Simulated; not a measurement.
# Stack of 1T-ZnBr2 under Hf2CO2 MXene, shifted by two thirds of the diagonal in a perpendicular field, part 2 of 2

Wanted: the out-of-plane response of the stack of 1T-ZnBr2 under Hf2CO2 MXene, shifted by two thirds of the diagonal. A positive field points along +c.

Plane-wave DFT, PBE-D3(BJ), built-in PAW (the session's first sound run).

So far. Step 9 (Field on, atoms free, field 0.1 V/Å): The dipole is 0.0507 e·Å, 0.0619 e·Å from its value without field, and the gap on the mesh 1.168 eV. Step 10 (Relaxing in the field, field -0.1 V/Å): The dipole is -0.0732 e·Å, -0.0620 e·Å from its value without field, and the gap on the mesh 1.172 eV.

### 11. Response, atoms relaxed

This step: plane-wave DFT, PBE-D3(BJ), built-in PAW; response to a field along the normal, atoms relaxed.

The same analysis on the two relaxed runs holds the ionic part too; their mesh is coarser, so small differences from the held value can come from that.

Numbers from this step:

| Item | Value |
| --- | --- |
| equivalent conductor thickness p/(ε₀AE) | 11.48 Å |

Dipole of the cell against applied field:

| applied field (V/Å) | dipole of the cell (e·Å) |
| --- | --- |
| -0.1000 | -0.0732 |
| 0.1000 | 0.0507 |

Local field over the applied field, running mean. From the potentials at -0.1 and 0.1 V/Å; running mean over 2.5 Å. Local field over applied field against z:

z (Å), local field over applied field and a bar from the least value:
```
      4.5      0.999 ##############################
      5.0      0.997 ##############################
      5.5      0.990 ##############################
      6.0      0.963 #############################
      6.5      0.870 ###########################
      7.0      0.510 ####################
      7.5      0.444 ###################
      8.0      0.694 ########################
      8.5      0.565 #####################
      9.0      0.200 ##############
      9.5      0.396 ##################
     10.0      0.237 ###############
     10.5     -0.503 
     11.0     -0.218 ######
     11.5      0.429 ###################
     12.0      0.226 ###############
     12.5      0.261 ###############
     13.0      0.673 #######################
     13.5      0.478 ####################
     14.0      0.259 ###############
     14.5      0.339 #################
     15.0      0.134 #############
     15.5     -0.131 #######
     16.0     -0.081 ########
     16.5     -0.181 ######
     17.0      0.062 ###########
     17.5      0.083 ############
     18.0      0.035 ###########
     18.5     -0.176 #######
     19.0     -0.082 ########
     19.5     -0.085 ########
     20.0      0.269 ###############
     20.5      0.659 #######################
     21.0      0.883 ############################
     21.5      0.922 ############################
     22.0      0.961 #############################
     22.5      0.985 ##############################
     23.0      0.995 ##############################
     23.5      0.998 ##############################
     24.0      1.000 ##############################
     24.5      1.000 ##############################
```

The induced electron density oscillates, so the rows of the table below give means over windows of 1 Å about each position, cut where the curve ends. Its maxima inside the range that stand out by 2 % of the span (Å: e/Å³ per V/Å): 8.2: 0.0253, 10.5: 0.0363, 11.5: 0.0192, 14.4: -2.7e-4, 16.5: 0.174, 19.1: 0.174. Its minima: 9.7: -0.0202, 10.9: -0.0326, 13.0: -0.0240, 15.7: -0.172, 18.5: -0.169.

Electrons, planar mean, per unit field. The induced electron density by z; means over each step:

| z (Å) | induced electron density (e/Å³ per V/Å) |
| --- | --- |
| 5 | 1.4e-5 |
| 6 | 1.8e-4 |
| 7 | 0.00220 |
| 8 | 0.0170 |
| 9 | 0.00204 |
| 10 | -9.3e-4 |
| 11 | -0.00397 |
| 12 | 0.00483 |
| 13 | -0.0163 |
| 14 | -0.00327 |
| 15 | -0.0253 |
| 16 | -0.0278 |
| 17 | 0.0468 |
| 18 | -0.0598 |
| 19 | 0.0475 |
| 20 | 0.0181 |
| 21 | -9.3e-4 |
| 22 | -2.3e-4 |
| 23 | -2.6e-5 |
| 24 | -2.4e-6 |

The induced dipole is that of a conductor 11.48 Å thick.

### 12. With spin-orbit coupling, k-mesh 12×12×1

This step: plane-wave DFT, PBE, fully relativistic PAW with spin-orbit coupling.

Heavy atoms split their bands by spin-orbit coupling, so this run uses fully relativistic files and two-component states.

The input, input.yaml:

```yaml
crystal:
  lattice:
    - [3.3584448693, 0.0, 0.0]
    - [-1.6792224347, 2.908498574, 0.0]
    - [0.0, 0.0, 28.7137048262]
  atoms:
    - { symbol: Br, position: [0.6666666667, 0.3333333333, 0.3134391767] }
    - { symbol: Zn, position: [0.0, 0.0, 0.3704705547] }
    - { symbol: Br, position: [0.3333333333, 0.6666666667, 0.4272493731] }
    - { symbol: O, position: [0.0, 0.0, 0.5298367565] }
    - { symbol: Hf, position: [0.3333333333, 0.6666666667, 0.5606223747] }
    - { symbol: C, position: [0.6666666667, 0.3333333333, 0.6080807813] }
    - { symbol: Hf, position: [0.0, 0.0, 0.6555383029] }
    - { symbol: O, position: [0.3333333333, 0.6666666667, 0.6865608233] }
kpoints:
  mp_grid: { grid: [12, 12, 1] }
  band_path:
    path: [[0, 0, 0], [0.5, 0, 0], [0.33333333, 0.33333333, 0], [0, 0, 0]]
    npoints: 16
hamiltonian:
  xc: pbe
  pseudopotentials: { kind: paw_fr }
magnetization:
  noncollinear: true
  spin_orbit: true
scf:
  occupations: { method: fermi_dirac, width: 0.05 }
  convergence: { dr2_threshold: 1.0e-09 }
efield:
  axis: 3
  dipole_correction: true
  ramp_position: 0.97
  ramp_width: 0.06
  amplitude: 0
output:
  write_potential: true
  write_density: true
  volumetric_format: npy
```

On the command line:

```
> dft run input.yaml --threads 4 --pin off --max-ram 12288MiB --backend cpu --events-out ev --progress --plain --runs-dir out
```

It took 4.2 min on 4 threads of Arm Neoverse V1, shared host; peak memory 3.1 GiB; 17 min of CPU time.

Numbers from this step:

```
dipole along the normal            : -0.01126 e·Å
gap along the path                 : 1.129 eV
smallest direct gap along the path : 2.004 eV
step between the vacuum levels     : 0.2085 eV
ionisation energy, upper face      : 5.174 eV
electron affinity, upper face      : 4.045 eV
ionisation energy, lower face      : 4.966 eV
gap, the smaller of path and mesh  : 1.129 eV
```

The electronic bands at the labelled points (eV, zero at the Fermi level of the run, which the smearing sets inside the gap):

| point | band 91 | band 92 | band 93 | band 94 | band 95 | band 96 | band 97 | band 98 |
| --- | --- | --- | --- | --- | --- | --- | --- | --- |
| Γ | -0.62 | -0.62 | -0.53 | -0.53 | 1.48 | 1.48 | 1.55 | 1.55 |
| halfway | -1.64 | -1.64 | -1.48 | -1.48 | 1.02 | 1.02 | 2.75 | 2.76 |
| M | -1.92 | -1.92 | -1.71 | -1.71 | 0.60 | 0.60 | 1.38 | 1.38 |
| halfway | -2.48 | -2.47 | -2.09 | -2.09 | 1.33 | 1.33 | 1.86 | 1.86 |
| K | -2.74 | -2.73 | -2.63 | -2.62 | 1.89 | 1.90 | 2.05 | 2.05 |
| halfway | -2.20 | -2.19 | -1.55 | -1.55 | 1.36 | 1.36 | 2.54 | 2.54 |
| Γ | -0.62 | -0.62 | -0.53 | -0.53 | 1.48 | 1.48 | 1.55 | 1.55 |

The gap is 1.13 eV, with the valence edge 5.17 eV and the conduction edge 4.05 eV under the upper vacuum level.

### 13. With spin-orbit coupling, k-mesh 12×12×1, field 0.2 V/Å

The same in a field along the normal.

Edit input.yaml of step 12 so:

```diff
@@ -16,5 +16,3 @@
   mp_grid: { grid: [12, 12, 1] }
-  band_path:
-    path: [[0, 0, 0], [0.5, 0, 0], [0.33333333, 0.33333333, 0], [0, 0, 0]]
-    npoints: 16
+  band_path: { path: [[0, 0, 0], [0.12, 0, 0]], npoints: 24 }
 hamiltonian:
@@ -31,5 +29,5 @@
   dipole_correction: true
-  ramp_position: 0.97
-  ramp_width: 0.06
-  amplitude: 0
+  ramp_position: 0.9498
+  ramp_width: 0.0885
+  amplitude: 0.2
 output:
```

The job ended after 3.6 min (4 threads; peak memory 3.1 GiB; 14 min of CPU time).

This step gave:

```yaml
dipole_along_the_normal: 0.1024 e·Å
gap_along_the_path: 1.944 eV
smallest_direct_gap_along_the_path: 2.003 eV
gap_the_smaller_of_path_and_mesh: 1.118 eV
```

The dipole is 0.102 e·Å, and the gap 1.118 eV.

### 14. Spin splitting near the zone centre

This step: plane-wave DFT, PBE, fully relativistic PAW with spin-orbit coupling; spin splitting near the zone centre.

Levels that meet at the zone centre are followed outwards; a split that grows in proportion to k gives the Rashba parameter as ΔE/2k.

This step gave:

```yaml
largest_split_over_2k_that_stays_linear_in_k: 0.06635 eV Å
```

Groups of levels that meet at the zone centre and whose split, tested at two k, grows in proportion to k or stays under 1 meV; groups that fail this test are left out. Spin splitting, by row:

| level at the first point (eV from the Fermi level) | states | split at k = 0.032 1/A (eV) | split over 2k (eV Å) |
| --- | --- | --- | --- |
| -2.153 | 2 | 0.003 | 0.04629 |
| -1.849 | 2 | 0.0012 | 0.01852 |
| -1.723 | 2 | 0.0043 | 0.06635 |
| -1.45 | 2 | 0 | 0 |
| -0.6157 | 2 | 1.00e-4 | 0 |
| -0.5235 | 2 | 0 | 0 |
| 1.48 | 2 | 0.0017 | 0.02623 |
| 1.556 | 2 | 1.00e-4 | 0 |
| 1.781 | 2 | 0.0017 | 0.02623 |
| 2.064 | 2 | 0.0014 | 0.0216 |

### 15. Varying the input: basis.ecutwfc = "800 eV"

This step: plane-wave DFT, PBE-D3(BJ), built-in PAW.

A run with a changed input: it repeats the earlier run at 0.1 V/Å with basis.ecutwfc to 800 eV.

input.yaml, the sections that differ from step 13:

```yaml
kpoints:
  mp_grid: { grid: [18, 18, 1] }
  band_path:
    path: [[0, 0, 0], [0.5, 0, 0], [0.33333333, 0.33333333, 0], [0, 0, 0]]
    npoints: 16
hamiltonian:
  xc: pbe
  dispersion: d3bj
scf:
  occupations: { method: fermi_dirac, width: 0.05 }
  convergence: { dr2_threshold: 1.0e-10 }
efield:
  axis: 3
  dipole_correction: true
  ramp_position: 0.9498
  ramp_width: 0.0885
  amplitude: 0.1
basis:
  ecutwfc: "800 eV"
# crystal, output: as in step 13
# magnetization: removed
```

Run time: 2.2 min. Hardware: 4 threads; peak memory 2.3 GiB.

This step gave:

```
dipole along the normal            : 0.04558 e·Å
gap along the path                 : 1.166 eV
smallest direct gap along the path : 2.111 eV
gap, the smaller of path and mesh  : 1.166 eV
```

Electronic bands along the path, in eV, zero at the Fermi level of the run, which the smearing sets inside the gap:

| point | band 44 | band 45 | band 46 | band 47 | band 48 | band 49 | band 50 | band 51 |
| --- | --- | --- | --- | --- | --- | --- | --- | --- |
| Γ | -1.48 | -1.48 | -0.55 | -0.55 | 1.56 | 1.56 | 1.96 | 2.01 |
| halfway | -2.65 | -1.86 | -1.61 | -1.48 | 1.04 | 2.64 | 2.89 | 2.96 |
| M | -2.98 | -2.21 | -1.83 | -1.79 | 0.61 | 1.24 | 3.09 | 3.60 |
| halfway | -3.10 | -2.98 | -2.47 | -2.09 | 1.34 | 1.73 | 3.06 | 3.09 |
| K | -3.29 | -2.78 | -2.71 | -2.69 | 1.91 | 1.91 | 2.68 | 2.77 |
| halfway | -2.77 | -2.51 | -2.18 | -1.53 | 1.38 | 2.57 | 2.76 | 3.42 |
| Γ | -1.48 | -1.48 | -0.55 | -0.55 | 1.56 | 1.56 | 1.96 | 2.01 |

| quantity | this run | earlier run | difference |
| --- | --- | --- | --- |
| dipole along the normal (e·Å) | 0.04558 | 0.04557 | 2.2e-6 |
| gap along the path (eV) | 1.166 | 1.166 | -5.1e-5 |
| smallest direct gap along the path (eV) | 2.111 | 2.111 | 2.9e-4 |

Nothing in the table moves by 0.01 in its unit (for the dipole 0.5 % and 5e-5 e·Å).

### 16. A changed input

Another changed input: it repeats the earlier run at 0.1 V/Å with crystal.symmetry to detect: false and scf.algorithm to direct_min.

Edit input.yaml of step 15 so:

```diff
@@ -14,2 +14,3 @@
     - { symbol: O, position: [0.3333333333, 0.6666666667, 0.6865608233] }
+  symmetry: { detect: false }
 kpoints:
@@ -25,2 +26,3 @@
   convergence: { dr2_threshold: 1.0e-10 }
+  algorithm: direct_min
 efield:
@@ -35,3 +37 @@
   volumetric_format: npy
-basis:
-  ecutwfc: "800 eV"
```

Elapsed: 9.8 min, on 4 threads; peak memory 4.6 GiB; 39 min of CPU time.

This step gave:

- dipole along the normal: 0.04557 e·Å

Electronic bands along the path, in eV, zero at the Fermi level of the run, which the smearing sets inside the gap:

| point | band 44 | band 45 | band 46 | band 47 | band 48 | band 49 | band 50 | band 51 |
| --- | --- | --- | --- | --- | --- | --- | --- | --- |
| Γ | -1.47 | -1.47 | -0.55 | -0.55 | 1.56 | 1.56 | 1.96 | 2.01 |
| halfway | -2.64 | -1.86 | -1.61 | -1.48 | 1.04 | 2.63 | 2.89 | 2.96 |
| M | -2.98 | -2.21 | -1.83 | -1.79 | 0.61 | 1.24 | 3.09 | 3.60 |
| halfway | -3.10 | -2.98 | -2.47 | -2.09 | 1.34 | 1.73 | 3.06 | 3.09 |
| K | -3.29 | -2.78 | -2.71 | -2.69 | 1.91 | 1.91 | 2.68 | 2.77 |
| halfway | -2.77 | -2.51 | -2.18 | -1.53 | 1.38 | 2.57 | 2.76 | 3.42 |
| Γ | -1.47 | -1.47 | -0.55 | -0.55 | 1.56 | 1.56 | 1.96 | 2.01 |

| quantity | this run | earlier run | difference |
| --- | --- | --- | --- |
| dipole along the normal (e·Å) | 0.04557 | 0.04557 | -1.3e-6 |
| gap along the path (eV) | 1.166 | 1.166 | 1.0e-6 |
| smallest direct gap along the path (eV) | 2.111 | 2.111 | -1.0e-6 |

Nothing in the table moves by 0.01 in its unit (for the dipole 0.5 % and 5e-5 e·Å). The run took 14 SCF cycles against 22.

On this path the gap is indirect, 1.17 eV, with the valence top at Γ and the conduction bottom at M. The least direct gap is 2.11 eV.

### 17. What came out

| Item | Value |
| --- | --- |
| gap without field | 1.17 eV |
| ionisation energy, upper face | 5.22 eV |
| electron affinity, upper face | 4.05 eV |
| step between the vacuum levels | 0.208 eV |
| equivalent conductor thickness, atoms held | 10.5 Å |
| equivalent conductor thickness, atoms relaxed | 11.5 Å |
| largest split over 2k that stays linear in k at 0.2 V/Å | 0.0663 eV Å |

In words: The induced dipole equals that of a perfect conductor 10.52 Å thick, while the outer atoms lie 10.71 Å apart; an out-of-plane ε follows only once a thickness t is chosen, by 1 − 1/ε = 10.52 Å / t. The two faces differ: the vacuum level above lies 0.21 eV higher than the one below. The gap goes from 1.17 eV to 1.05 eV at 0.5 V/Å. Letting the atoms follow the field adds 0.96 Å to the equivalent conductor thickness: the ionic part of the response. Semilocal functionals give gaps that are too small, and excitons are not included. The field series itself is without spin-orbit coupling. The MXene's terminations sit over the metal atoms of its far layer; the site over carbon or nitrogen, which some compounds prefer, was not run.

[Logs are printed without paths, hosts, clocks, repeated set-up lines and the standing remarks that a program may print on its own settings, such as how far it seeks lower states.]

[Hosts, paths, dates, database ids (printed as entryN), source tags and the programs' standing remarks are cut or masked in the printed files.]

[Maps of the electrostatic potential energy from the program leave out the sawtooth potential of an applied field or a dipole correction, so their vacuum need not be flat; planar profiles and work functions include it.]
